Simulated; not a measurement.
# N on Na(100): change of the work function

How does N on the bridge site change the work function of Na(100) as the layer fills?

Method: plane-wave DFT, PBEsol, built-in PAW, in the first sound run; inputs show where later runs differ.

Most raw output is cut from this account.

## 1. The starting structure

The cell holds 5 atoms: 5 Na. Cell: a = 4.230 Å, b = 4.230 Å, c = 26.460 Å, α = 90.0°, β = 90.0°, γ = 90.0°. Vacuum lies along c.

## 2. The clean slab

The bare slab comes first, as the zero from which every change is counted. The two lowest layers are held at bulk places and the upper ones relax. The dipole correction removes the false field that a one-sided slab makes across the periodic vacuum, so each face gets a flat vacuum level of its own.

File input.yaml:

```yaml
crystal:
  lattice:
    - [4.23, 0.0, 0.0]
    - [0.0, 4.23, 0.0]
    - [0.0, 0.0, 26.46]
  atoms:
    - { symbol: Na, position: [0.0, 0.0, 0.3401360544] }
    - { symbol: Na, position: [0.5, 0.5, 0.4200680272] }
    - { symbol: Na, position: [0.0, 0.0, 0.5] }
    - { symbol: Na, position: [0.5, 0.5, 0.5799319728] }
    - { symbol: Na, position: [0.0, 0.0, 0.6598639456] }
kpoints:
  mp_grid: { grid: [7, 7, 1] }
hamiltonian:
  xc: pbesol
scf:
  occupations: { method: fermi_dirac, width: 0.1 }
  convergence: { dr2_threshold: 1.0e-08 }
efield:
  axis: 3
  dipole_correction: true
  ramp_position: 0.97
  ramp_width: 0.06
relax:
  f_tol: 0.02
  max_steps: 60
  constraints: [{ sites: [0, 1] }]
output:
  write_potential: true
  write_density: true
  volumetric_format: npy
```

The run is started by

```console
$ dft run input.yaml --threads 8 --pin off --max-ram 12288MiB --backend cpu --events-out ev --progress --plain --runs-dir out
```

Wall time 5.1 s (8 threads of Arm Neoverse V2, shared host); peak memory 0.89 GiB.

Relaxation path:

| step | energy less that of the first step (eV) | largest force component (eV/Å) |
| --- | --- | --- |
| 1 | 0.0000 | 0.0396 |
| 2 | -0.0026 | 0.0361 |
| 3 | -0.0097 | 0.0157 |
| 4 | -0.0112 | 0.0048 |
| 5 | -0.0113 | 0.0007 |

Forces are held to the 8 operations that the run works with; a distortion that breaks them can't arise in this run.

The atoms that moved most (Å):

| atom | dx | dy | dz | length |
| --- | --- | --- | --- | --- |
| Na5 | 0.000 | 0.000 | -0.378 | 0.378 |
| Na4 | 0.000 | 0.000 | -0.285 | 0.285 |
| Na3 | 0.000 | 0.000 | -0.148 | 0.148 |

Final coordinates:

```cif
data_structure
_symmetry_space_group_name_H-M 'P 1'
_symmetry_Int_Tables_number 1
_cell_length_a 4.2300
_cell_length_b 4.2300
_cell_length_c 26.4600
_cell_angle_alpha 90.000
_cell_angle_beta 90.000
_cell_angle_gamma 90.000
_cell_volume 473.45
loop_
_atom_site_label
_atom_site_type_symbol
_atom_site_fract_x
_atom_site_fract_y
_atom_site_fract_z
_atom_site_occupancy
Na1 Na 0.00000 0.00000 0.34014 1
Na2 Na 0.50000 0.50000 0.42007 1
Na3 Na 0.00000 0.00000 0.49442 1
Na4 Na 0.50000 0.50000 0.56916 1
Na5 Na 0.00000 0.00000 0.64558 1
```

Numbers from this step:

```yaml
energy_at_zero_smearing: -7378.8075 eV
work_function_upper_face: 2.604 eV
dipole_along_the_normal: -3.63e-4 e·Å
```

Running mean over 2.115 Å of the planar mean; the ramp of the sawtooth is left out. The electron's electrostatic potential energy less the Fermi level by z:

| z (Å) | electron's electrostatic potential energy less the Fermi level (eV) |
| --- | --- |
| 3.5 | 2.60 |
| 4.0 | 2.60 |
| 4.5 | 2.59 |
| 5.0 | 2.59 |
| 5.5 | 2.57 |
| 6.0 | 2.52 |
| 6.5 | 2.41 |
| 7.0 | 2.18 |
| 7.5 | 1.65 |
| 8.0 | 0.415 |
| 8.5 | -0.608 |
| 9.0 | -0.900 |
| 9.5 | -0.931 |
| 10.0 | -0.890 |
| 10.5 | -0.865 |
| 11.0 | -0.891 |
| 11.5 | -1.00 |
| 12.0 | -1.24 |
| 12.5 | -1.11 |
| 13.0 | -0.964 |
| 13.5 | -1.02 |
| 14.0 | -1.21 |
| 14.5 | -1.07 |
| 15.0 | -0.943 |
| 15.5 | -0.983 |
| 16.0 | -1.15 |
| 16.5 | -1.09 |
| 17.0 | -0.964 |
| 17.5 | -0.703 |
| 18.0 | 0.200 |
| 18.5 | 1.50 |
| 19.0 | 2.13 |
| 19.5 | 2.40 |
| 20.0 | 2.52 |
| 20.5 | 2.57 |
| 21.0 | 2.59 |
| 21.5 | 2.60 |
| 22.0 | 2.60 |
| 22.5 | 2.60 |
| 23.0 | 2.60 |

The relaxation took 5 steps and lowered the energy by 0.011 eV; the largest force on the free atoms ends at 7.0e-4 eV/Å.

The work function of the upper face is 2.60 eV.

## 3. The covered slab, k-mesh 3×3×1, coverage 0.111 ML

System of this step: Na45N (N/Na(100)). The cell holds 46 atoms: 45 Na and 1 N. Cell: a = 12.690 Å, b = 12.690 Å, c = 27.151 Å, α = 90.0°, β = 90.0°, γ = 90.0°. Vacuum lies along c.

The clean slab as it ended is repeated in the plane and the adsorbate is set on one face; the cell's size fixes the coverage, and the k-mesh shrinks with it to keep the sampling density about even. Adsorbate and upper layers relax, since the dipole depends on the height.

File input.yaml:

```yaml
crystal:
  lattice:
    - [12.69, 0.0, 0.0]
    - [0.0, 12.69, 0.0]
    - [0.0, 0.0, 27.1513898024]
  atoms:
    - { symbol: Na, position: [0.0, 0.0, 0.3314747446] }
    - { symbol: Na, position: [0.1666666667, 0.1666666667, 0.4093713096] }
    - { symbol: Na, position: [0.0, 0.0, 0.4818313153] }
    - { symbol: Na, position: [0.1666666667, 0.1666666667, 0.5546642111] }
    - { symbol: Na, position: [0.0, 0.0, 0.6291376799] }
    - { symbol: Na, position: [0.0, 0.3333333333, 0.3314747446] }
    - { symbol: Na, position: [0.1666666667, 0.5, 0.4093713096] }
    - { symbol: Na, position: [0.0, 0.3333333333, 0.4818313153] }
[... 33 atom lines left out ...]
    - { symbol: Na, position: [0.8333333333, 0.8333333333, 0.4093713096] }
    - { symbol: Na, position: [0.6666666667, 0.6666666667, 0.4818313153] }
    - { symbol: Na, position: [0.8333333333, 0.8333333333, 0.5546642111] }
    - { symbol: Na, position: [0.6666666667, 0.6666666667, 0.6291376799] }
    - { symbol: "N", position: [0.1666666667, 0.0, 0.6685252554] }
kpoints:
  mp_grid: { grid: [3, 3, 1] }
hamiltonian:
  xc: pbesol
scf:
  occupations: { method: fermi_dirac, width: 0.1 }
  convergence: { dr2_threshold: 1.0e-08 }
efield:
  axis: 3
  dipole_correction: true
  ramp_position: 0.97
  ramp_width: 0.06
relax:
  f_tol: 0.02
  max_steps: 60
  constraints:
    - { sites: [0, 1, 5, 6, 10, 11, 15, 16, 20, 21, 25, 26, 30, 31, 35, 36, 40, 41] }
output:
  bader: true
  write_potential: true
  write_density: true
  volumetric_format: npy
```

The job ended after 19 min (8 threads; peak memory 10 GiB; 2.4 h of CPU time).

Step by step:

| step | energy less that of the first step (eV) | largest force component (eV/Å) |
| --- | --- | --- |
| 1 | 0.0000 | 1.1314 |
| 2 | -0.2586 | 0.9541 |
| 3 | -0.5058 | 0.9003 |
| 4 | -0.7810 | 1.0015 |
| 5 | -1.1056 | 1.1388 |
| 6 | -1.4525 | 1.1271 |
| 7 | -1.7378 | 0.7923 |
| 8 | -1.8631 | 0.1460 |
| 9 | -1.9464 | 0.1604 |
| 10 | -2.0244 | 0.1976 |
| 11 | -2.1142 | 0.2369 |
| 12 | -2.2403 | 0.3302 |
| 13 | -2.4123 | 0.4173 |
| 14 | -2.6184 | 0.4230 |
| 15 | -2.7904 | 0.1801 |
| 16 | -2.8309 | 0.0713 |
| 17 | -2.8394 | 0.0141 |

Forces are held to the 4 operations that the run works with; a distortion that breaks them can't arise in this run.

The atoms that moved most (Å):

| atom | dx | dy | dz | length |
| --- | --- | --- | --- | --- |
| N46 | 0.000 | 0.000 | -2.957 | 2.957 |
| Na3 | 0.423 | 0.000 | 0.441 | 0.611 |
| Na18 | -0.423 | 0.000 | 0.441 | 0.611 |
| Na20 | -0.404 | 0.000 | -0.320 | 0.515 |
| Na5 | 0.404 | 0.000 | -0.320 | 0.515 |
| Na4 | 0.000 | 0.198 | 0.098 | 0.221 |
| Na14 | 0.000 | -0.198 | 0.098 | 0.221 |
| Na10 | -0.138 | 0.151 | 0.080 | 0.219 |

This step gave:

```
energy at zero smearing        : -66786.7740 eV
work function, upper face      : 2.597 eV
work function, lower face      : 2.636 eV
dipole along the normal        : 0.03482 e·Å
step between the vacuum levels : -0.03913 eV
```

Running mean over 2.115 Å of the planar mean; the ramp of the sawtooth is left out. Electron's electrostatic potential energy less the Fermi level against z:

| z (Å) | electron's electrostatic potential energy less the Fermi level (eV) |
| --- | --- |
| 4 | 2.63 |
| 5 | 2.62 |
| 6 | 2.56 |
| 7 | 2.21 |
| 8 | 0.436 |
| 9 | -0.892 |
| 10 | -0.897 |
| 11 | -0.878 |
| 12 | -1.06 |
| 13 | -0.872 |
| 14 | -1.27 |
| 15 | -1.10 |
| 16 | -1.27 |
| 17 | -0.915 |
| 18 | 0.247 |
| 19 | 2.12 |
| 20 | 2.50 |
| 21 | 2.58 |
| 22 | 2.59 |
| 23 | 2.60 |
| 24 | 2.60 |

The relaxation took 17 steps and lowered the energy by 2.8 eV; the largest force on the free atoms ends at 0.014 eV/Å.

The covered face has 2.60 eV, -0.01 eV against the clean one; the bare back face has moved by +0.04 eV, a measure of how thin the slab is. The added atoms end 2.0 Å under the highest substrate atom on average, so this is no overlayer any more.

## 4. Adsorbate added, k-mesh 4×4×1, coverage 0.25 ML

System of this step: Na20N (N/Na(100)). The cell holds 21 atoms: 20 Na and 1 N. Cell: a = 8.460 Å, b = 8.460 Å, c = 27.151 Å, α = 90.0°, β = 90.0°, γ = 90.0°. Vacuum lies along c.

Another coverage, to see how the dipoles act on each other as their distance changes.

File input.yaml:

```yaml
crystal:
  lattice:
    - [8.46, 0.0, 0.0]
    - [0.0, 8.46, 0.0]
    - [0.0, 0.0, 27.1513898024]
  atoms:
    - { symbol: Na, position: [0.0, 0.0, 0.3314747446] }
    - { symbol: Na, position: [0.25, 0.25, 0.4093713096] }
    - { symbol: Na, position: [0.0, 0.0, 0.4818313153] }
    - { symbol: Na, position: [0.25, 0.25, 0.5546642111] }
    - { symbol: Na, position: [0.0, 0.0, 0.6291376799] }
    - { symbol: Na, position: [0.0, 0.5, 0.3314747446] }
    - { symbol: Na, position: [0.25, 0.75, 0.4093713096] }
    - { symbol: Na, position: [0.0, 0.5, 0.4818313153] }
    - { symbol: Na, position: [0.25, 0.75, 0.5546642111] }
    - { symbol: Na, position: [0.0, 0.5, 0.6291376799] }
    - { symbol: Na, position: [0.5, 0.0, 0.3314747446] }
    - { symbol: Na, position: [0.75, 0.25, 0.4093713096] }
    - { symbol: Na, position: [0.5, 0.0, 0.4818313153] }
    - { symbol: Na, position: [0.75, 0.25, 0.5546642111] }
    - { symbol: Na, position: [0.5, 0.0, 0.6291376799] }
    - { symbol: Na, position: [0.5, 0.5, 0.3314747446] }
    - { symbol: Na, position: [0.75, 0.75, 0.4093713096] }
    - { symbol: Na, position: [0.5, 0.5, 0.4818313153] }
    - { symbol: Na, position: [0.75, 0.75, 0.5546642111] }
    - { symbol: Na, position: [0.5, 0.5, 0.6291376799] }
    - { symbol: "N", position: [0.25, 0.0, 0.6685252554] }
kpoints:
  mp_grid: { grid: [4, 4, 1] }
hamiltonian:
  xc: pbesol
scf:
  occupations: { method: fermi_dirac, width: 0.1 }
  convergence: { dr2_threshold: 1.0e-08 }
efield:
  axis: 3
  dipole_correction: true
  ramp_position: 0.97
  ramp_width: 0.06
relax:
  f_tol: 0.02
  max_steps: 60
  constraints: [{ sites: [0, 1, 5, 6, 10, 11, 15, 16] }]
output:
  bader: true
  dos: { projected: true, e_range: [-8, 4] }
  write_potential: true
  write_density: true
  volumetric_format: npy
  elf: true
```

Run time: 6 min. Hardware: 8 threads; peak memory 7.7 GiB.

This run has no spin polarisation although its electron count is odd.

Step by step:

| step | energy less that of the first step (eV) | largest force component (eV/Å) |
| --- | --- | --- |
| 1 | 0.0000 | 1.2071 |
| 2 | -0.2795 | 1.0105 |
| 3 | -0.5405 | 0.9425 |
| 4 | -0.8302 | 1.0432 |
| 5 | -1.1680 | 1.1749 |
| 6 | -1.5239 | 1.1545 |
| 7 | -1.8170 | 0.8071 |
| 8 | -1.9466 | 0.1498 |
| 9 | -2.0357 | 0.1232 |
| 10 | -2.1038 | 0.1598 |
| 11 | -2.1871 | 0.2098 |
| 12 | -2.3100 | 0.3124 |
| 13 | -2.4844 | 0.4089 |
| 14 | -2.6929 | 0.4167 |
| 15 | -2.8713 | 0.1542 |
| 16 | -2.9130 | 0.0704 |
| 17 | -2.9197 | 0.0199 |
| 18 | -2.9200 | 0.0125 |

The run keeps the 4 symmetry operations that it works with, so distortions that break them were not tested.

The atoms that moved most (Å):

| atom | dx | dy | dz | length |
| --- | --- | --- | --- | --- |
| N21 | 0.000 | 0.000 | -2.976 | 2.976 |
| Na3 | 0.428 | 0.000 | 0.415 | 0.597 |
| Na13 | -0.428 | 0.000 | 0.415 | 0.597 |
| Na5 | 0.392 | 0.000 | -0.351 | 0.526 |
| Na15 | -0.392 | 0.000 | -0.351 | 0.526 |
| Na4 | 0.000 | 0.193 | 0.072 | 0.206 |
| Na9 | 0.000 | -0.193 | 0.072 | 0.206 |
| Na10 | -0.134 | 0.000 | 0.151 | 0.202 |

The relaxed structure:

```
Na N
1.0
     8.46000    0.00000    0.00000
     0.00000    8.46000    0.00000
     0.00000    0.00000   27.15139
Na N
20 1
Direct
  0.00000 0.00000 0.33147
  0.25000 0.25000 0.40937
  0.05064 0.00000 0.49713
  0.25000 0.27284 0.55732
  0.04631 0.00000 0.61621
  0.00000 0.50000 0.33147
  0.25000 0.75000 0.40937
  0.99652 0.50000 0.47856
  0.25000 0.72716 0.55732
  0.98419 0.50000 0.63472
  0.50000 0.00000 0.33147
  0.75000 0.25000 0.40937
  0.44936 0.00000 0.49713
  0.75000 0.25294 0.55336
  0.45369 0.00000 0.61621
  0.50000 0.50000 0.33147
  0.75000 0.75000 0.40937
  0.50348 0.50000 0.47856
  0.75000 0.74706 0.55336
  0.51581 0.50000 0.63472
  0.25000 0.00000 0.55891
```

Numbers from this step:

```yaml
energy_at_zero_smearing: -29892.7061 eV
work_function_upper_face: 2.542 eV
work_function_lower_face: 2.627 eV
dipole_along_the_normal: 0.03370 e·Å
step_between_the_vacuum_levels: -0.08520 eV
```

The density of states has structure finer than the step of the table below, so its rows give means over 0.5 eV, whole bins alone (the curve runs from -8 to 1.98 eV). Peaks (eV: height): -0.54: 24.1, 0.15: 20.6, 0.66: 25.8, 1.14: 25.7, 1.23: 21.7, 1.71: 22.4, 1.92: 20.6.

The density of states by energy, zero at the Fermi level; means over each step:

| energy (eV) | density of states (states/eV a cell) |
| --- | --- |
| -3.5 | 0 |
| -3.0 | 1.01 |
| -2.5 | 3.35 |
| -2.0 | 7.79 |
| -1.5 | 10.6 |
| -1.0 | 7.33 |
| -0.5 | 10.5 |
| 0.0 | 10.7 |
| 0.5 | 13.4 |
| 1.0 | 11.9 |
| 1.5 | 15.1 |

Projected DOS per atom over height of the atomic layer and energy from the Fermi level. Layers: Na4 Na4 Na2 Na2 Na4N Na2 Na2 from below.

Ten even steps from '0' (0.00 states/eV) to '9' (1.14 states/eV), each cell a mean:
```
2223221
3222252
2212231
4433434
5322335
4351515
3221414
3222942
1212422
1222211
0131100
0000000
0000000
0000000
0000000
0000000
0000000
0000000
0000000
0000000
0000000
0000000
```
Columns: height of the atomic layer (Å) from 9 to 17.2 (not evenly spaced); rows upwards: energy from the Fermi level (eV) from -7.96 to 1.95.

Electrostatic potential energy in the ca plane at fractional y = 0.000, with atoms of Na and N within 0.2 Å of it. With pseudopotentials it is smooth inside the atoms' cores, unlike the true potential.

Values in eV, 12 rows by 16 columns, each cell a mean:
```
  0 -18 -25   0   2   0  -8  -2   0  -8  -5   0   1   2   2   2
  1  -2  -2   1   2   1   1   1   1   0   0   1   2   2   2   2
  1   1   1   1   2   2   2   2   2   2   2   2   2   2   2   2
  1   1   1   1   2   2   2   2   2   2   2   2   2   2   2   2
  0  -4  -5   1   2   1   0   0   1  -1   0   1   2   2   2   2
 -1 -23 -33  -1   2  -1 -18  -4   0 -16 -10   0   1   2   2   2
  0 -17 -25   0   2  -4 -48 -12   0 -37 -25  -1   1   2   2   2
  1  -2  -2   1   1  -1 -15  -2  -1  -9  -7   0   1   2   2   2
  1   1   1   2   1   1   1  -9 -37   1   0   1   1   2   2   2
  1   1   1   1   1   0  -1  -5 -27   1   0   1   1   2   2   2
  0  -4  -5   1   2  -2 -27  -4   1 -19 -13   0   1   2   2   2
 -1 -23 -33  -1   2  -4 -46 -11  -1 -37 -25  -1   1   2   2   2
```
Columns run along c (16.0 Å, from fractional 0.26 to 0.85 of the cell; values clipped at the 3rd and 97th percentile), rows up along a (8.5 Å). Atoms in or near the plane, at fractional coordinates: Na at (0.33, 0.00), Na at (0.50, 0.05), Na at (0.62, 0.05), Na at (0.33, 0.50), Na at (0.50, 0.45), Na at (0.62, 0.45), N at (0.56, 0.25).

Valence density in the ca plane at fractional y = 0.000, with atoms of Na and N within 0.2 Å of it. It is the smooth field of the valence electrons, not physical close to the nuclei.

Ten steps, logarithmic in the rise over the least value, from '0' (0 e/Å³) to '9' (17 e/Å³), each cell a mean:
```
00026985100000001332000001442000000000000000
00002542000000000000000000000000000000000000
00000110000000000000000000000000000000000000
00000000000000000000000000000000000000000000
00000000000000000000000000000000000000000000
00000000000000000000000000000000000000000000
00000000000000000000000000000000000000000000
00000000000000000000000000000000000000000000
00000100000000000000000000000000000000000000
00003542000000000000000000000000000000000000
00026985100000001442000002452000000000000000
00027995100000004886200015896100000000000000
00015773000000015997200016997200000000000000
00001221000000003786111114775100000000000000
00000000000000001232122221221000000000000000
00000000000000000001245432100000000000000000
00000000000000000001356642100000000000000000
00000000000000000001356642100000000000000000
00000000000000000001245432100000000000000000
00000000000000001332122221231000000000000000
00001221000000003786111114785100000000000000
00015773000000015997200016997200000000000000
00027996100000004886200015896100000000000000
```
Columns run along c (16.0 Å, from fractional 0.26 to 0.85 of the cell), rows up along a (8.5 Å). Atoms in or near the plane, at fractional coordinates: Na at (0.33, 0.00), Na at (0.50, 0.05), Na at (0.62, 0.05), Na at (0.33, 0.50), Na at (0.50, 0.45), Na at (0.62, 0.45), N at (0.56, 0.25).

ELF in the ca plane at fractional y = 0.000, with atoms of Na and N within 0.2 Å of it. It is the smooth field of the valence electrons, not physical close to the nuclei.

Ten even steps from '0' (0.00) to '9' (0.81), each cell a mean:
```
20037566114654102553002102564000110000000000
21014652025554200000024310010001211000000000
32100100146554431111356642101123211000000000
44321113566554444445667777554544311000000000
45665567776554455556777888887654311000000000
45677888876544455566777888887654311000000000
45665567776554455566777888887654311000000000
44321012566554444445667777554444311000000000
32000100146554421001356642100123211000000000
21014662025554200000024310010001211000000000
20037566114654102553002102564100110000000000
10047356104653006656201016657300110000000000
20026674015653017436303116437300010000000000
21002331036664005665126413666200110000000000
33100001367765201331279851231000110000000000
34443235777765310002799995100011110000000000
34567778877666531136993599632232210000000000
34566778877666531136994698632232210000000000
34433235777765310002799995100011110000000000
33100001367765201431279851232000110000000000
21002331036664005665126413666200110000000000
20026774015653017436303116437300010000000000
10047356104653006666201016657300110000000000
```
Columns run along c (16.0 Å, from fractional 0.26 to 0.85 of the cell), rows up along a (8.5 Å). Atoms in or near the plane, at fractional coordinates: Na at (0.33, 0.00), Na at (0.50, 0.05), Na at (0.62, 0.05), Na at (0.33, 0.50), Na at (0.50, 0.45), Na at (0.62, 0.45), N at (0.56, 0.25).

The relaxation took 18 steps and lowered the energy by 2.9 eV; the largest force on the free atoms ends at 0.013 eV/Å.

By hand: a sheet of dipoles makes a step −p/(ε₀A) in the electron's potential. With e/ε₀ = 180.95 V·Å, p = 0.03370 e·Å and A = 71.57 Å², that is −180.95 × (0.03370) / 71.57 = -0.085 eV, and the two vacuum levels of the run differ by -0.085 eV.

The covered face has 2.54 eV, -0.06 eV against the clean one; the bare back face has moved by +0.03 eV, a measure of how thin the slab is. The added atoms end 2.1 Å under the highest substrate atom on average, so this is no overlayer any more.

[end of part 1 of 3]

[Logs are printed without paths, hosts, clocks, repeated set-up lines and the standing remarks that a program may print on its own settings, such as how far it seeks lower states.]

[Hosts, paths, dates, database ids (printed as entryN), source tags and the programs' standing remarks are cut or masked in the printed files.]

[Maps of the electrostatic potential energy from the program leave out the sawtooth potential of an applied field or a dipole correction, so their vacuum need not be flat; planar profiles and work functions include it.]

[The density of states shown here was stored with 400 of the rows of the run's finer table, so its peaks can read low, often by over a quarter, or be missed, and its means over a window can be off by a tenth or more.]
